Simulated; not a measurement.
# Cs on Nb(110): change of the work function

Wanted: Δφ(θ) for Cs/Nb(110), starting from the hollow site.

Method: plane-wave DFT, PBE, built-in PAW.

### 1. Set-up

The cell holds 4 atoms: 4 Nb. Cell: a = 2.858 Å, b = 2.858 Å, c = 25.000 Å, α = 90.0°, β = 90.0°, γ = 70.5°. Vacuum lies along c.

### 2. The clean slab

The bare slab comes first, as the zero from which every change is counted. The two lowest layers are held at bulk places and the upper ones relax. The dipole correction removes the false field that a one-sided slab makes across the periodic vacuum, so each face gets a flat vacuum level of its own.

File input.yaml:

```yaml
crystal:
  lattice:
    - [2.3334523779, -1.65, 0.0]
    - [2.3334523779, 1.65, 0.0]
    - [0.0, 0.0, 25.0003571337]
  atoms:
    - { symbol: Nb, position: [0.0, 0.0, 0.3599948573] }
    - { symbol: Nb, position: [0.5, 0.5, 0.4533316191] }
    - { symbol: Nb, position: [0.0, 0.0, 0.5466683809] }
    - { symbol: Nb, position: [0.5, 0.5, 0.6400051427] }
kpoints:
  mp_grid: { grid: [12, 12, 1] }
hamiltonian:
  xc: pbe
scf:
  occupations: { method: fermi_dirac, width: 0.1 }
  convergence: { dr2_threshold: 1.0e-08 }
efield:
  axis: 3
  dipole_correction: true
  ramp_position: 0.97
  ramp_width: 0.06
relax:
  f_tol: 0.02
  max_steps: 60
  constraints: [{ sites: [0, 1] }]
output:
  write_potential: true
  write_density: true
  volumetric_format: npy
```

Run with:

```console
$ dft run input.yaml --threads 4 --pin off --max-ram 16384MiB --backend cpu --events-out ev --progress --plain --runs-dir out
```

Numbers of over 12 decimals in the logs are rounded to 6 here.

The log of the run:

```text
Engine: dft, aarch64-unknown-linux-gnu
Pseudopotentials: kind: paw
Pseudopotential: Nb, paw, valence charge 13, recommended cutoff 420 eV (normal), Nb.paw
Functional definition: PBE
  parameter kappa = 0.804
  parameter beta = 0.066725
  exchange = pbe_x(kappa = kappa, mu = beta*pi^2/3)
  correlation = pbe_c(beta = beta)
Crystal: 4 atoms, lattice volume = 192.513 Å³
Basis set: ecut = 420 eV, 3769 PW (Γ), exchange–correlation on 40×40×360 points (8 copies of the dense FFT grid, shifted against one another)
Bands: 32, of which v1, the nominal top of the filled ones, is band 26 counted from 1 (25 counted from 0)
Symmetry: 4 space group operations
k-points: 43 of 144
Non-local potential: Nb, projectors of the file, l = 0: 3, l = 1: 2, l = 2: 2, l = 3: 1
PAW form: soft (Blöchl's): semilocal exchange-correlation on the pseudo side does not see the compensation charge
PAW one-centre angular grid: Nb, 590 points (default); XC on 64 Gauss nodes
Initial density: superposition of atomic densities (neutral atoms: chi_scale 0, normalization atom), corrected by the library's trained network
Initial wavefunctions: pseudopotential atomic-orbital guess
Functional: x = pbe(κ = 0.804, μ = 0.219515), c = pbe(β = 0.066725)
SCF iter   1: F=—  HF=-18207.315250 eV  |F-HF|=—  |Δ(HF+E_count)|=         —  Δρ=9.75e-3  dr2=3.31e0  ethr=1.77e-3  p=0.000 e·Å  D=2.85e-14 V/Å  ΔV_dip=-0.00 eV  dr2_dipole=3.46e-7  V_vac-E_F(+/−)=4.87/4.87 eV  ⟨swp⟩=7.8  Hψ=6620  notcnv=0
efield: sawtooth ramp at fractional position 0.9700 (set: `efield.ramp_position`, or a place that a band, a saddle search or an elastic batch's reference lends), width 0.0600; the density the first Hamiltonian is built on has a dipole p = 0.000 e·Å; the dipole correction subtracts the counter field D = 2.85e-14 V/Å, which shifts the + side's vacuum level by -0.00 eV against the − side's; the planar-averaged density in the ramp window peaks in size at 3.8e-6 e/Å³
preconditioner: auto → LDOS  [metal: Δε(μ)=0.022 eV  Ē_g=3.353 eV  σ=0.100 eV  W_gap=0.06  n_scr=16 (ndim 8)  ℏωp=12.0 eV  f_vac=0.550  D(μ)=4.82/eV (n_scr^D=16)  β→1.0]
SCF iter   2: F=—  HF=-18207.212039 eV  |F-HF|=—  |Δ(HF+E_count)|=   1.03e-1  Δρ=3.07e-3  dr2=1.93e-1  ethr=1.77e-3  p=-0.000 e·Å  D=-8.90e-6 V/Å  ΔV_dip=0.00 eV  dr2_dipole=7.29e-7  V_vac-E_F(+/−)=4.49/4.49 eV  ⟨swp⟩=2.1  Hψ=1844  notcnv=0
SCF iter   3: F=—  HF=-18207.208754 eV  |F-HF|=—  |Δ(HF+E_count)|=   3.28e-3  Δρ=5.93e-4  dr2=5.77e-3  ethr=3.70e-4  p=-0.000 e·Å  D=-3.40e-6 V/Å  ΔV_dip=0.00 eV  dr2_dipole=4.10e-8  V_vac-E_F(+/−)=4.55/4.55 eV  ⟨swp⟩=1.2  Hψ=1387  notcnv=0
SCF iter   4: F=—  HF=-18207.208629 eV  |F-HF|=—  |Δ(HF+E_count)|=   1.26e-4  Δρ=1.54e-4  dr2=7.62e-5  ethr=1.11e-5  p=0.000 e·Å  D=1.34e-7 V/Å  ΔV_dip=-0.00 eV  dr2_dipole=3.51e-10  V_vac-E_F(+/−)=4.53/4.53 eV  ⟨swp⟩=2.0  Hψ=1725  notcnv=0
SCF iter   5: F=—  HF=-18207.208643 eV  |F-HF|=—  |Δ(HF+E_count)|=   1.47e-5  Δρ=3.90e-5  dr2=6.01e-6  ethr=1.46e-7  p=0.000 e·Å  D=1.81e-7 V/Å  ΔV_dip=-0.00 eV  dr2_dipole=6.51e-11  V_vac-E_F(+/−)=4.53/4.53 eV  ⟨swp⟩=2.6  Hψ=2386  notcnv=0
SCF iter   6: F=—  HF=-18207.208496 eV  |F-HF|=—  |Δ(HF+E_count)|=   1.47e-4  Δρ=1.47e-5  dr2=2.08e-6  ethr=1.16e-8  p=-0.000 e·Å  D=-1.62e-7 V/Å  ΔV_dip=0.00 eV  dr2_dipole=6.95e-12  V_vac-E_F(+/−)=4.53/4.53 eV  ⟨swp⟩=3.0  Hψ=2770  notcnv=0
SCF iter   7: F=—  HF=-18207.208496 eV  |F-HF|=—  |Δ(HF+E_count)|=   1.30e-7  Δρ=4.32e-6  dr2=5.36e-8  ethr=4.00e-9  p=-0.000 e·Å  D=-7.89e-8 V/Å  ΔV_dip=0.00 eV  dr2_dipole=7.06e-14  V_vac-E_F(+/−)=4.53/4.53 eV  ⟨swp⟩=2.1  Hψ=1842  notcnv=0
SCF iter   8: F=-18207.208496 eV  HF=-18207.208496 eV  |F-HF|=1.09e-8  |Δ(HF+E_count)|=   6.18e-8  Δρ=1.14e-6  dr2=3.94e-9  ethr=1.92e-11  p=-0.000 e·Å  D=-4.82e-8 V/Å  ΔV_dip=0.00 eV  dr2_dipole=6.75e-14  V_vac-E_F(+/−)=4.53/4.53 eV  ⟨swp⟩=10.7  Hψ=10041  notcnv=0
SCF 1 converged in 8 iterations: F = -18207.208496 eV  dr2 = 3.94e-9
  greatest PAW one-centre occupation: 0.998 electrons in one spin orbital (limit 2), on the Nb atom at site 1 (counted from 0), in its partial waves of l = 0
relax step   1: F+E_penalty+E_count = -18207.20849629 eV  Δ(F+E_penalty+E_count) = +0.000e0 eV  max|allowed force component| = 3.894e-1 eV/Å  Δτ_max = 0.0000 Å  (8 SCF iters, accepted)
Initial density: handed on by an earlier stage of this run
Initial wavefunctions: those handed on with the density
iter 1 solved again at ethr=8.91e-4 eV; its pass at ethr=3.10e-3 eV (dr2=4.63e-1 eV) is discarded
SCF iter   1: F=—  HF=-18207.238086 eV  |F-HF|=—  |Δ(HF+E_count)|=         —  Δρ=7.19e-3  dr2=5.38e-1  ethr=8.91e-4  p=0.000 e·Å  D=2.41e-7 V/Å  ΔV_dip=-0.00 eV  dr2_dipole=3.75e-2  V_vac-E_F(+/−)=4.55/4.55 eV  ⟨swp⟩=1.5  Hψ=5041  notcnv=0
efield: sawtooth ramp at fractional position 0.9700 (set: `efield.ramp_position`, or a place that a band, a saddle search or an elastic batch's reference lends), width 0.0600; the density the first Hamiltonian is built on has a dipole p = 0.000 e·Å; the dipole correction subtracts the counter field D = 2.41e-7 V/Å, which shifts the + side's vacuum level by -0.00 eV against the − side's; the planar-averaged density in the ramp window peaks in size at 1.7e-6 e/Å³
eigensolver tolerance schedule calibrated: the retry pair's looser diagonalisation under-reported the residual by θ = 0.14 (0.26/decade); ethr = c·dr2/N_el runs at the constant in force after the calibration composes with the one it found (an armed cap, an earlier calibration), c = 1.5e-2
preconditioner: auto → LDOS  [metal: Δε(μ)=0.018 eV  Ē_g=3.370 eV  σ=0.100 eV  W_gap=0.04  n_scr=16 (ndim 8)  ℏωp=12.0 eV  f_vac=0.554  D(μ)=5.21/eV (n_scr^D=16)  β→1.0]
SCF iter   2: F=—  HF=-18207.209043 eV  |F-HF|=—  |Δ(HF+E_count)|=   2.90e-2  Δρ=3.22e-3  dr2=5.71e-2  ethr=1.58e-4  p=0.007 e·Å  D=6.44e-3 V/Å  ΔV_dip=-0.16 eV  dr2_dipole=5.95e-4  V_vac-E_F(+/−)=4.37/4.53 eV  ⟨swp⟩=3.3  Hψ=2989  notcnv=0
SCF iter   3: F=—  HF=-18207.204924 eV  |F-HF|=—  |Δ(HF+E_count)|=   4.12e-3  Δρ=1.43e-3  dr2=1.52e-2  ethr=1.68e-5  p=0.003 e·Å  D=2.81e-3 V/Å  ΔV_dip=-0.07 eV  dr2_dipole=7.68e-6  V_vac-E_F(+/−)=4.46/4.54 eV  ⟨swp⟩=3.1  Hψ=2994  notcnv=0
SCF iter   4: F=—  HF=-18207.202553 eV  |F-HF|=—  |Δ(HF+E_count)|=   2.37e-3  Δρ=3.42e-4  dr2=7.98e-4  ethr=4.45e-6  p=0.004 e·Å  D=3.39e-3 V/Å  ΔV_dip=-0.08 eV  dr2_dipole=2.67e-7  V_vac-E_F(+/−)=4.44/4.53 eV  ⟨swp⟩=2.6  Hψ=2412  notcnv=0
SCF iter   5: F=—  HF=-18207.202529 eV  |F-HF|=—  |Δ(HF+E_count)|=   2.35e-5  Δρ=9.09e-5  dr2=2.93e-5  ethr=2.34e-7  p=0.004 e·Å  D=3.58e-3 V/Å  ΔV_dip=-0.09 eV  dr2_dipole=4.90e-7  V_vac-E_F(+/−)=4.44/4.53 eV  ⟨swp⟩=3.2  Hψ=2733  notcnv=0
SCF iter   6: F=—  HF=-18207.202389 eV  |F-HF|=—  |Δ(HF+E_count)|=   1.40e-4  Δρ=2.49e-5  dr2=4.44e-6  ethr=8.60e-9  p=0.004 e·Å  D=3.50e-3 V/Å  ΔV_dip=-0.09 eV  dr2_dipole=1.74e-6  V_vac-E_F(+/−)=4.44/4.53 eV  ⟨swp⟩=3.0  Hψ=2702  notcnv=0
SCF iter   7: F=—  HF=-18207.202390 eV  |F-HF|=—  |Δ(HF+E_count)|=   4.75e-7  Δρ=7.49e-6  dr2=1.67e-7  ethr=1.30e-9  p=0.004 e·Å  D=3.50e-3 V/Å  ΔV_dip=-0.09 eV  dr2_dipole=3.59e-9  V_vac-E_F(+/−)=4.44/4.53 eV  ⟨swp⟩=2.7  Hψ=2651  notcnv=0
SCF iter   8: F=-18207.202390 eV  HF=-18207.202390 eV  |F-HF|=1.21e-8  |Δ(HF+E_count)|=   1.49e-7  Δρ=1.97e-6  dr2=9.33e-9  ethr=2.94e-12  p=0.004 e·Å  D=3.48e-3 V/Å  ΔV_dip=-0.09 eV  dr2_dipole=2.89e-9  V_vac-E_F(+/−)=4.44/4.53 eV  ⟨swp⟩=8.0  Hψ=10634  notcnv=0
SCF 2 converged in 8 iterations: F = -18207.202390 eV  dr2 = 9.33e-9
  greatest PAW one-centre occupation: 0.998 electrons in one spin orbital (limit 2), on the Nb atom at site 2 (counted from 0), in its partial waves of l = 0
relax step   2: F+E_penalty+E_count = -18207.20238996 eV  Δ(F+E_penalty+E_count) = +6.106e-3 eV  max|allowed force component| = 5.460e-1 eV/Å  Δτ_max = 0.1121 Å  (8 SCF iters, rejected (line search))
SCF iter   1: F=—  HF=-18207.232312 eV  |F-HF|=—  |Δ(HF+E_count)|=         —  Δρ=3.81e-3  dr2=1.71e-1  ethr=2.81e-3  p=0.004 e·Å  D=3.48e-3 V/Å  ΔV_dip=-0.09 eV  dr2_dipole=1.74e-2  V_vac-E_F(+/−)=4.43/4.51 eV  ⟨swp⟩=3.3  Hψ=2664  notcnv=0
efield: sawtooth ramp at fractional position 0.9700 (set: `efield.ramp_position`, or a place that a band, a saddle search or an elastic batch's reference lends), width 0.0600; the density the first Hamiltonian is built on has a dipole p = 0.004 e·Å; the dipole correction subtracts the counter field D = 3.48e-3 V/Å, which shifts the + side's vacuum level by -0.09 eV against the − side's; the planar-averaged density in the ramp window peaks in size at 6.3e-7 e/Å³
preconditioner: auto → LDOS  [metal: Δε(μ)=0.008 eV  Ē_g=3.319 eV  σ=0.100 eV  W_gap=0.02  n_scr=16 (ndim 8)  ℏωp=12.0 eV  f_vac=0.550  D(μ)=5.23/eV (n_scr^D=16)  β→1.0]
SCF iter   2: F=—  HF=-18207.224856 eV  |F-HF|=—  |Δ(HF+E_count)|=   7.46e-3  Δρ=1.60e-3  dr2=1.23e-2  ethr=3.28e-4  p=0.001 e·Å  D=6.92e-4 V/Å  ΔV_dip=-0.02 eV  dr2_dipole=1.65e-4  V_vac-E_F(+/−)=4.51/4.53 eV  ⟨swp⟩=2.0  Hψ=2164  notcnv=0
SCF iter   3: F=—  HF=-18207.224244 eV  |F-HF|=—  |Δ(HF+E_count)|=   6.13e-4  Δρ=7.77e-4  dr2=4.90e-3  ethr=2.36e-5  p=0.002 e·Å  D=2.17e-3 V/Å  ΔV_dip=-0.05 eV  dr2_dipole=2.59e-4  V_vac-E_F(+/−)=4.47/4.53 eV  ⟨swp⟩=3.0  Hψ=2617  notcnv=0
SCF iter   4: F=—  HF=-18207.223479 eV  |F-HF|=—  |Δ(HF+E_count)|=   7.65e-4  Δρ=1.96e-4  dr2=2.48e-4  ethr=9.42e-6  p=0.002 e·Å  D=1.60e-3 V/Å  ΔV_dip=-0.04 eV  dr2_dipole=3.10e-5  V_vac-E_F(+/−)=4.49/4.53 eV  ⟨swp⟩=2.2  Hψ=1964  notcnv=0
SCF iter   5: F=—  HF=-18207.223472 eV  |F-HF|=—  |Δ(HF+E_count)|=   6.98e-6  Δρ=5.31e-5  dr2=1.59e-5  ethr=4.77e-7  p=0.001 e·Å  D=1.41e-3 V/Å  ΔV_dip=-0.04 eV  dr2_dipole=1.61e-7  V_vac-E_F(+/−)=4.49/4.53 eV  ⟨swp⟩=2.1  Hψ=1981  notcnv=0
SCF iter   6: F=—  HF=-18207.223476 eV  |F-HF|=—  |Δ(HF+E_count)|=   4.05e-6  Δρ=1.30e-5  dr2=6.58e-7  ethr=3.06e-8  p=0.002 e·Å  D=1.41e-3 V/Å  ΔV_dip=-0.04 eV  dr2_dipole=8.08e-8  V_vac-E_F(+/−)=4.49/4.53 eV  ⟨swp⟩=2.4  Hψ=2238  notcnv=0
SCF iter   7: F=—  HF=-18207.223328 eV  |F-HF|=—  |Δ(HF+E_count)|=   1.48e-4  Δρ=4.71e-6  dr2=9.91e-8  ethr=1.27e-9  p=0.001 e·Å  D=1.40e-3 V/Å  ΔV_dip=-0.04 eV  dr2_dipole=1.72e-8  V_vac-E_F(+/−)=4.49/4.53 eV  ⟨swp⟩=3.0  Hψ=2706  notcnv=0
SCF iter   8: F=-18207.223328 eV  HF=-18207.223328 eV  |F-HF|=7.40e-9  |Δ(HF+E_count)|=   5.84e-8  Δρ=1.53e-6  dr2=8.89e-9  ethr=1.92e-11  p=0.001 e·Å  D=1.41e-3 V/Å  ΔV_dip=-0.04 eV  dr2_dipole=7.79e-10  V_vac-E_F(+/−)=4.49/4.53 eV  ⟨swp⟩=8.6  Hψ=10247  notcnv=0
SCF 3 converged in 8 iterations: F = -18207.223328 eV  dr2 = 8.89e-9
relax step   3: F+E_penalty+E_count = -18207.22332794 eV  Δ(F+E_penalty+E_count) = -1.483e-2 eV  max|allowed force component| = 4.453e-3 eV/Å  Δτ_max = 0.0537 Å  (8 SCF iters, accepted)
NSCF: frozen V_eff on 43 k-points
the search or the solves at the SCF's close seem to have found levels that the self-consistency loop had missed (the run counts 1). By its estimate they hold under 1e-12 electrons; where the run keeps them, the occupations were computed again with them
WARN: The output density's exchange-correlation potential varies sharply where the density is thin. Do not read a vacuum level from v_tot or v_xc, or from such a field of the output density. On a cell that repeats whose density bears no net charge and no dipole along the vacuum's axis use v_es (v_loc + v_h of the components); under efield.dipole_correction with no amplitude use v_es + v_field, which holds any externa [...]
SCF converged after 8 iterations
Free energy (F): -18207.223328 eV
Harris-Foulkes:  -18207.223328 eV  (|F-HF|=7.40e-9)
Internal energy: -18207.049194 eV  (E = F + TS)
E sigma→0 (E₀):  -18207.136261 eV
Entropy (-TS):   -0.174134 eV (-43.533 meV/atom)
Fermi energy:    4.006922 eV
Dipole field:    D = 0.001448 V/Å  (p = 0.001540 e·Å, saw-weighted, corrected)
Work function:   Φ+ = 4.4924 eV   Φ− = 4.5286 eV
Levels:          The Fermi level and band energies are counted from a zero that moves with the ramp; work functions are not
--- Per-component energies (eV) ---
  E_band       = -991.310328
  E_kinetic    = 1574.965990
  E_local      = -56308.310229  (includes V_loc(G=0)·N_el)
  E_nonlocal   = 481.684187
  E_hartree    = 27269.689687
  E_xc         = -699.311284
  E_vxc        = -847.940007  (∫ρ·V_xc dr)
  E_paw        = -12294.007992  (= ΣΔE_a)
  E_vpaw       = -431.089472  (= ΣTr[D̂ρ^β])
  E_aug_tail   = 0.000027  (compensation charges beyond the density's cutoff)
  E_efield     = 0.000001  (sawtooth field / dipole correction)
  E_vefield    = 0.000464  (∫n·V_field dr)
  E_ewald      = 21768.240419
  E_smearing   = -0.174134  (= −TS)
  E_closure    = -0.000000  (closes the sum)
  Σ components = -18207.223328   (vs F -18207.223328, Δ=0.00e0)
--- Forces (eV/Å), atoms counted from 1 ---
  atom   1  Nb     0.00000000     0.00000000     0.34062080
  atom   2  Nb     0.00000000     0.00000000    -0.33312820
  atom   3  Nb     0.00000000     0.00000000    -0.00306116
  atom   4  Nb     0.00000000     0.00000000    -0.00445260
  max |Σ_I F_I| component: 2.12e-5 eV/Å
--- Band table (eV; the first three rows and the last of 43) ---
  k-point 0: bands = [... 22 lower, 3.4466, 3.5123, 3.6764, 4.0611, 4.1727, 4.6389, 4.6520, 5.6784, ... 2 higher]
  k-point 1: bands = [... 22 lower, 3.4048, 3.4548, 3.6401, 4.0028, 4.2565, 4.3791, 4.7400, 5.2644, ... 2 higher]
  k-point 2: bands = [... 22 lower, 3.1785, 3.3530, 3.5747, 3.7357, 3.8698, 4.4583, 4.7888, 5.0334, ... 2 higher]
  k-point 42: bands = [... 22 lower, 2.6735, 3.3174, 3.8761, 5.5518, 5.7661, 6.0386, 6.2753, 6.6835, ... 2 higher]
--- Relaxed structure (3 steps of the walk, 2 accepted, 0 SCFs on fresh bases) ---
  F+E_penalty+E_count = -18207.22332794 eV   max|allowed force component| = 4.453e-3 eV/Å
  atoms:
    - { symbol: Nb, position: [0.0, 0.0, 0.359995] }
    - { symbol: Nb, position: [0.5, 0.5, 0.4533316191] }
    - { symbol: Nb, position: [0.0, 0.0, 0.547835] }
    - { symbol: Nb, position: [0.5, 0.5, 0.637856] }
```

Run time: 17 s. Hardware: 4 threads of Arm Neoverse V1, shared host; peak memory 0.56 GiB; 67 s of CPU time.

Relaxation path:

```
step  energy less that of the first step (eV)  largest force component (eV/Å)
   1                                   0.0000                          0.3894
   2                                   0.0061                          0.5460
   3                                  -0.0148                          0.0045
```

Relaxation step 2 was tried and not accepted.

Forces are held to the 4 operations that the run works with; a distortion that breaks them can't arise in this run.

The atoms that moved most (Å):

```
atom     dx     dy      dz  length
 Nb4  0.000  0.000  -0.054   0.054
 Nb3  0.000  0.000   0.029   0.029
```

This step gave:

* energy at zero smearing: -18207.1363 eV
* work function, upper face: 4.492 eV
* work function, lower face: 4.529 eV
* dipole along the normal: 0.001540 e·Å
* step between the vacuum levels: -0.03620 eV

Running mean over 2.333 Å of the planar mean; the ramp of the sawtooth is left out. The electron's electrostatic potential energy less the Fermi level by z:

z (Å), electron's electrostatic potential energy less the Fermi level (eV) and a bar from the least value:
```
      3.5        4.5 ##############################
      4.0        4.5 ##############################
      4.5        4.5 ##############################
      5.0        4.5 ##############################
      5.5        4.5 ##############################
      6.0        4.3 ##############################
      6.5        3.9 #############################
      7.0        2.8 ###########################
      7.5       -0.5 #####################
      8.0       -5.9 ###########
      8.5       -9.9 ####
      9.0      -11.0 #
      9.5      -11.1 #
     10.0      -11.0 ##
     10.5      -10.9 ##
     11.0      -10.9 ##
     11.5      -10.9 ##
     12.0      -10.8 ##
     12.5      -10.6 ##
     13.0      -10.7 ##
     13.5      -10.9 ##
     14.0      -11.2 #
     14.5      -11.7 
     15.0      -11.8 
     15.5      -11.5 #
     16.0      -11.1 #
     16.5       -9.6 ####
     17.0       -5.3 ############
     17.5       -0.1 ######################
     18.0        3.0 ###########################
     18.5        4.0 #############################
     19.0        4.3 ##############################
     19.5        4.4 ##############################
     20.0        4.5 ##############################
     20.5        4.5 ##############################
     21.0        4.5 ##############################
     21.5        4.5 ##############################
```

The relaxation took 3 steps and lowered the energy by 0.015 eV; the largest force on the free atoms ends at 0.0045 eV/Å.

The work function of the upper face is 4.49 eV.

(Continued in part 2 of 3.)

[Logs are printed without paths, hosts, clocks, repeated set-up lines and the standing remarks that a program may print on its own settings, such as how far it seeks lower states.]

[Hosts, paths, dates, database ids (printed as entryN), source tags and the programs' standing remarks are cut or masked in the printed files.]

[Maps of the electrostatic potential energy from the program leave out the sawtooth potential of an applied field or a dipole correction, so their vacuum need not be flat; planar profiles and work functions include it.]
